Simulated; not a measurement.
## A homologous series of junctions, from trans-(CH=CH)1 chain with thiolate ends, between Au (111) faces with adatoms

Wanted: G and thermopower along the series, and a fit against length.

Method: DFT PBE, plane waves, PAW; relaxation of a junction, electrodes held but for their tips, in the first sound run; inputs show where later runs differ.

**1. The starting structure**

The cell holds 80 atoms: 74 Au, 2 S, 2 C and 2 H. Its edges and angles: a = 8.825 Å, b = 8.825 Å, c = 28.792 Å, α = 90.0°, β = 90.0°, γ = 60.0°. Electrodes: Au (111) 3x3 face with an adatom; the apex atoms were set 7.512 Å apart; the free molecule is S/C=C/S. Regions: lower lead, 37 atoms (37 Au); bridge, 6 atoms (2 S, 2 C and 2 H); upper lead, 37 atoms (37 Au). The structure is stacked along c, and the current runs across the ab planes.

**2. Relaxation of the scattering region, 80 atoms, molecule oligoene 1, thiolate ends, units 1**

The bridge and the electrodes' tips relax, while 72 atoms stay at the lead's spacing, so that the ends still repeat as a lead.

input.yaml reads:

```yaml
crystal:
  lattice:
    - [8.8246926292, 0.0, 0.0]
    - [4.4123463146, 7.6424079975, 0.0]
    - [0.0, 0.0, 28.791690654]
  atoms:
    - { symbol: Au, position: [0.722222222, 0.722222222, 0.0] }
    - { symbol: Au, position: [0.722222222, 0.055555556, 0.0] }
    - { symbol: Au, position: [0.722222222, 0.388888889, 0.0] }
    - { symbol: Au, position: [0.055555556, 0.722222222, 0.0] }
    - { symbol: Au, position: [0.055555556, 0.055555556, 0.0] }
    - { symbol: Au, position: [0.055555556, 0.388888889, 0.0] }
    - { symbol: Au, position: [0.388888889, 0.722222222, 0.0] }
    - { symbol: Au, position: [0.388888889, 0.055555556, 0.0] }
    - { symbol: Au, position: [0.388888889, 0.388888889, 0.0] }
    - { symbol: Au, position: [0.833333333, 0.833333333, 0.083419107] }
    - { symbol: Au, position: [0.833333333, 0.166666667, 0.083419107] }
    - { symbol: Au, position: [0.833333333, 0.5, 0.083419107] }
    - { symbol: Au, position: [0.166666667, 0.833333333, 0.083419107] }
    - { symbol: Au, position: [0.166666667, 0.166666667, 0.083419107] }
    - { symbol: Au, position: [0.166666667, 0.5, 0.083419107] }
    - { symbol: Au, position: [0.5, 0.833333333, 0.083419107] }
    - { symbol: Au, position: [0.5, 0.166666667, 0.083419107] }
    - { symbol: Au, position: [0.5, 0.5, 0.083419107] }
    - { symbol: Au, position: [0.944444444, 0.944444444, 0.166838214] }
    - { symbol: Au, position: [0.944444444, 0.277777778, 0.166838214] }
    - { symbol: Au, position: [0.944444444, 0.611111111, 0.166838214] }
    - { symbol: Au, position: [0.277777778, 0.944444444, 0.166838214] }
    - { symbol: Au, position: [0.277777778, 0.277777778, 0.166838214] }
    - { symbol: Au, position: [0.277777778, 0.611111111, 0.166838214] }
    - { symbol: Au, position: [0.611111111, 0.944444444, 0.166838214] }
    - { symbol: Au, position: [0.611111111, 0.277777778, 0.166838214] }
    - { symbol: Au, position: [0.611111111, 0.611111111, 0.166838214] }
    - { symbol: Au, position: [0.055555556, 0.055555556, 0.250257321] }
    - { symbol: Au, position: [0.055555556, 0.388888889, 0.250257321] }
    - { symbol: Au, position: [0.055555556, 0.722222222, 0.250257321] }
    - { symbol: Au, position: [0.388888889, 0.055555556, 0.250257321] }
    - { symbol: Au, position: [0.388888889, 0.388888889, 0.250257321] }
    - { symbol: Au, position: [0.388888889, 0.722222222, 0.250257321] }
    - { symbol: Au, position: [0.722222222, 0.055555556, 0.250257321] }
    - { symbol: Au, position: [0.722222222, 0.388888889, 0.250257321] }
    - { symbol: Au, position: [0.722222222, 0.722222222, 0.250257321] }
    - { symbol: Au, position: [0.5, 0.5, 0.32783709] }
    - { symbol: S, position: [0.361583927, 0.500002382, 0.396574138] }
    - { symbol: C, position: [0.51139971, 0.500002526, 0.435312341] }
    - { symbol: C, position: [0.488597745, 0.500002905, 0.481268561] }
    - { symbol: S, position: [0.63841345, 0.500003097, 0.520006777] }
    - { symbol: H, position: [0.625290992, 0.50000251, 0.420982188] }
    - { symbol: H, position: [0.374706189, 0.500003266, 0.495598697] }
    - { symbol: Au, position: [0.5, 0.5, 0.588743803] }
    - { symbol: Au, position: [0.277777778, 0.277777778, 0.666323572] }
    - { symbol: Au, position: [0.277777778, 0.611111111, 0.666323572] }
    - { symbol: Au, position: [0.277777778, 0.944444444, 0.666323572] }
    - { symbol: Au, position: [0.611111111, 0.277777778, 0.666323572] }
    - { symbol: Au, position: [0.611111111, 0.611111111, 0.666323572] }
    - { symbol: Au, position: [0.611111111, 0.944444444, 0.666323572] }
    - { symbol: Au, position: [0.944444444, 0.277777778, 0.666323572] }
    - { symbol: Au, position: [0.944444444, 0.611111111, 0.666323572] }
    - { symbol: Au, position: [0.944444444, 0.944444444, 0.666323572] }
    - { symbol: Au, position: [0.388888889, 0.388888889, 0.749742679] }
    - { symbol: Au, position: [0.388888889, 0.722222222, 0.749742679] }
    - { symbol: Au, position: [0.388888889, 0.055555556, 0.749742679] }
    - { symbol: Au, position: [0.722222222, 0.388888889, 0.749742679] }
    - { symbol: Au, position: [0.722222222, 0.722222222, 0.749742679] }
    - { symbol: Au, position: [0.722222222, 0.055555556, 0.749742679] }
    - { symbol: Au, position: [0.055555556, 0.388888889, 0.749742679] }
    - { symbol: Au, position: [0.055555556, 0.722222222, 0.749742679] }
    - { symbol: Au, position: [0.055555556, 0.055555556, 0.749742679] }
    - { symbol: Au, position: [0.5, 0.5, 0.833161786] }
    - { symbol: Au, position: [0.5, 0.833333333, 0.833161786] }
    - { symbol: Au, position: [0.5, 0.166666667, 0.833161786] }
    - { symbol: Au, position: [0.833333333, 0.5, 0.833161786] }
    - { symbol: Au, position: [0.833333333, 0.833333333, 0.833161786] }
    - { symbol: Au, position: [0.833333333, 0.166666667, 0.833161786] }
    - { symbol: Au, position: [0.166666667, 0.5, 0.833161786] }
    - { symbol: Au, position: [0.166666667, 0.833333333, 0.833161786] }
    - { symbol: Au, position: [0.166666667, 0.166666667, 0.833161786] }
    - { symbol: Au, position: [0.611111111, 0.611111111, 0.916580893] }
    - { symbol: Au, position: [0.611111111, 0.944444444, 0.916580893] }
    - { symbol: Au, position: [0.611111111, 0.277777778, 0.916580893] }
    - { symbol: Au, position: [0.944444444, 0.611111111, 0.916580893] }
    - { symbol: Au, position: [0.944444444, 0.944444444, 0.916580893] }
    - { symbol: Au, position: [0.944444444, 0.277777778, 0.916580893] }
    - { symbol: Au, position: [0.277777778, 0.611111111, 0.916580893] }
    - { symbol: Au, position: [0.277777778, 0.944444444, 0.916580893] }
    - { symbol: Au, position: [0.277777778, 0.277777778, 0.916580893] }
kpoints:
  mp_grid: { grid: [2, 2, 1] }
scf:
  occupations: { method: fermi_dirac, width: 0.1 }
hamiltonian:
  xc: pbe
relax:
  constraints:
    - { sites: [0, 1, 2, 3, 4, 5, 6, 7, 8, 9, 10, 11, 12, 13, 14, 15, 16, 17, 18, 19, 20, 21, 22, 23, 24, 25, 26, 27, 28, 29, 30, 31, 32, 33, 34, 35, 44, 45, 46, 47, 48, 49, 50, 51, 52, 53, 54, 55, 56, 57, 58, 59, 60, 61, 62, 63, 64, 65, 66, 67, 68, 69, 70, 71, 72, 73, 74, 75, 76, 77, 78, 79] }
  f_tol: 0.05
  max_steps: 35
```

On the command line:

```bash
$ dft run input.yaml --threads 16 --pin off --max-ram 61440MiB --backend cuda --events-out ev --progress --plain --runs-dir out --max-vram 78GiB
```

Numbers of over 12 decimals in the logs are rounded to 6 here.

The log of the run:

```text
Warning: the atoms were moved onto the symmetric positions of the space group found under crystal.symmetry.tolerance 1.0e-5 (fractional; no operation is sought that the atoms, as they stand in a round, miss by more than twice it, and no atom is moved by as much as it), and the run uses the moved positions. Before a round's move an operation carried an atom to 4.10e-5 Å from where it should land, the largest such dist [...]
[...]
SCF 1 converged in 11 iterations: F = -975379.032278 eV  dr2 = 1.60e-5
[...]
relax step   2: F+E_penalty+E_count = -975379.06241554 eV  Δ(F+E_penalty+E_count) = -3.014e-2 eV  max|allowed force component| = 1.239e0 eV/Å  Δτ_max = 0.1911 Å  (7 SCF iters, dr2 threshold 1.00e-4 eV, accepted)
[...]
SCF 4 converged in 5 iterations: F = -975379.197279 eV  dr2 = 1.35e-5
[...]
relax step   5: F+E_penalty+E_count = -975379.20013327 eV  Δ(F+E_penalty+E_count) = -2.854e-3 eV  max|allowed force component| = 1.224e-1 eV/Å  Δτ_max = 0.0663 Å  (8 SCF iters, accepted)
[...]
SCF 7 converged in 9 iterations: F = -975379.196216 eV  dr2 = 4.04e-8
[...]
relax step   8: F+E_penalty+E_count = -975379.20305870 eV  Δ(F+E_penalty+E_count) = -1.095e-3 eV  max|allowed force component| = 5.019e-2 eV/Å  Δτ_max = 0.0610 Å  (9 SCF iters, accepted)
[...]
relax step  11: F+E_penalty+E_count = -975379.20363413 eV  Δ(F+E_penalty+E_count) = -5.754e-4 eV  max|allowed force component| = 3.210e-2 eV/Å  Δτ_max = 0.0239 Å  (7 SCF iters, accepted)
[...]
SCF 13 converged in 8 iterations: F = -975379.204945 eV  dr2 = 5.52e-8
[...]
relax step  14: F+E_penalty+E_count = -975379.20544048 eV  Δ(F+E_penalty+E_count) = -4.956e-4 eV  max|allowed force component| = 6.055e-2 eV/Å  Δτ_max = 0.0181 Å  (4 SCF iters, dr2 threshold 3.44e-6 eV, accepted)
[...]
SCF converged after 7 iterations
[...]
- { symbol: Au, position: [0.277777778, 0.944444, 0.166838] }
    - { symbol: Au, position: [0.277777778, 0.277778, 0.166838] }
    - { symbol: Au, position: [0.277778, 0.611111, 0.166838] }
    - { symbol: Au, position: [0.611111111, 0.944444, 0.166838] }
    - { symbol: Au, position: [0.611111111, 0.277778, 0.166838] }
    - { symbol: Au, position: [0.611111111, 0.611111, 0.166838] }
    - { symbol: Au, position: [0.055556, 0.055556, 0.250257] }
    - { symbol: Au, position: [0.055556, 0.388889, 0.250257] }
    - { symbol: Au, position: [0.055556, 0.722222, 0.250257] }
    - { symbol: Au, position: [0.388889, 0.055556, 0.250257] }
    - { symbol: Au, position: [0.388889, 0.388889, 0.250257] }
    - { symbol: Au, position: [0.388889, 0.722222, 0.250257] }
    - { symbol: Au, position: [0.722222, 0.055556, 0.250257] }
    - { symbol: Au, position: [0.722222, 0.388889, 0.250257] }
    - { symbol: Au, position: [0.722222, 0.722222, 0.250257] }
    - { symbol: Au, position: [0.499817, 0.499870, 0.324530] }
    - { symbol: S, position: [0.418165, 0.441407, 0.394352] }
    - { symbol: C, position: [0.514062, 0.506035, 0.435104] }
    - { symbol: C, position: [0.485938, 0.493965, 0.481477] }
    - { symbol: S, position: [0.581835, 0.558593, 0.522229] }
    - { symbol: H, position: [0.598889, 0.557002, 0.424438] }
    - { symbol: H, position: [0.401111, 0.442998, 0.492142] }
    - { symbol: Au, position: [0.500183, 0.500130, 0.592051] }
    - { symbol: Au, position: [0.277777778, 0.277778, 0.666324] }
    - { symbol: Au, position: [0.277778, 0.611111, 0.666324] }
    - { symbol: Au, position: [0.277777778, 0.944444, 0.666324] }
    - { symbol: Au, position: [0.611111111, 0.277778, 0.666324] }
    - { symbol: Au, position: [0.611111111, 0.611111, 0.666324] }
    - { symbol: Au, position: [0.611111111, 0.944444, 0.666324] }
    - { symbol: Au, position: [0.944444444, 0.277778, 0.666324] }
    - { symbol: Au, position: [0.944444, 0.611111, 0.666324] }
    - { symbol: Au, position: [0.944444, 0.944444, 0.666324] }
    - { symbol: Au, position: [0.388889, 0.388889, 0.749743] }
    - { symbol: Au, position: [0.388889, 0.722222, 0.749743] }
    - { symbol: Au, position: [0.388889, 0.055556, 0.749743] }
    - { symbol: Au, position: [0.722222, 0.388889, 0.749743] }
    - { symbol: Au, position: [0.722222, 0.722222, 0.749743] }
    - { symbol: Au, position: [0.722222, 0.055556, 0.749743] }
    - { symbol: Au, position: [0.055556, 0.388889, 0.749743] }
    - { symbol: Au, position: [0.055556, 0.722222, 0.749743] }
    - { symbol: Au, position: [0.055556, 0.055556, 0.749743] }
    - { symbol: Au, position: [0.5, 0.500000, 0.833162] }
    - { symbol: Au, position: [0.5, 0.833333, 0.833162] }
    - { symbol: Au, position: [0.5, 0.166667, 0.833162] }
    - { symbol: Au, position: [0.833333, 0.500000, 0.833162] }
    - { symbol: Au, position: [0.833333, 0.833333, 0.833162] }
    - { symbol: Au, position: [0.833333, 0.166667, 0.833162] }
    - { symbol: Au, position: [0.166666667, 0.500000, 0.833162] }
    - { symbol: Au, position: [0.166667, 0.833333, 0.833162] }
    - { symbol: Au, position: [0.166666667, 0.166667, 0.833162] }
    - { symbol: Au, position: [0.611111111, 0.611111, 0.916581] }
    - { symbol: Au, position: [0.611111111, 0.944444, 0.916581] }
    - { symbol: Au, position: [0.611111111, 0.277778, 0.916581] }
    - { symbol: Au, position: [0.944444, 0.611111, 0.916581] }
    - { symbol: Au, position: [0.944444, 0.944444, 0.916581] }
    - { symbol: Au, position: [0.944444444, 0.277778, 0.916581] }
    - { symbol: Au, position: [0.277778, 0.611111, 0.916581] }
    - { symbol: Au, position: [0.277777778, 0.944444, 0.916581] }
    - { symbol: Au, position: [0.277777778, 0.277778, 0.916581] }
```

Elapsed: 26 s, on 1 × NVIDIA GB200 with 16 threads of Arm Neoverse V2, shared host; peak memory 1.9 GiB; 77 s of CPU time.

The steps of the relaxation:

| step | energy less that of the first step (eV) | largest force component (eV/Å) |
| --- | --- | --- |
| 1 | 0.0000 | 1.4198 |
| 2 | -0.0301 | 1.2390 |
| 3 | -0.1490 | 0.5261 |
| 4 | -0.1650 | 0.0766 |
| 5 | -0.1679 | 0.1224 |
| 6 | -0.1697 | 0.0322 |
| 7 | -0.1639 | 0.3137 |
| 8 | -0.1708 | 0.0502 |
| 9 | -0.1705 | 0.1786 |
| 10 | -0.1708 | 0.1447 |
| 11 | -0.1714 | 0.0321 |
| 12 | -0.1722 | 0.0218 |
| 13 | -0.1727 | 0.0865 |
| 14 | -0.1732 | 0.0605 |
| 15 | -0.1737 | 0.0441 |

Relaxation steps 7, 9, 10 were tried and not accepted.

The atoms that moved most (Å):

| atom | dx | dy | dz | length |
| --- | --- | --- | --- | --- |
| S38 | 0.241 | -0.448 | -0.064 | 0.512 |
| S41 | -0.241 | 0.448 | 0.064 | 0.512 |
| H43 | -0.019 | -0.436 | -0.100 | 0.447 |
| H42 | 0.019 | 0.436 | 0.100 | 0.447 |
| Au44 | 0.002 | 0.001 | 0.095 | 0.095 |
| Au37 | -0.002 | -0.001 | -0.095 | 0.095 |
| C40 | -0.050 | -0.046 | 0.006 | 0.068 |
| C39 | 0.050 | 0.046 | -0.006 | 0.068 |

This step gave:

```yaml
energy_at_zero_smearing: -975378.5582 eV
```

The largest force component on a free atom ends at 0.044 eV/Å, under the limit of 0.05. The apex atoms end 7.70 Å apart, and their nearest bridge atoms lie at 2.28 Å (Au–S) and 2.28 Å (Au–S).

(Continued in part 2 of 5.)

[Logs are printed without paths, hosts, clocks, repeated set-up lines and the standing remarks that a program may print on its own settings, such as how far it seeks lower states.]

[Hosts, paths, dates, database ids (printed as entryN), source tags and the programs' standing remarks are cut or masked in the printed files.]
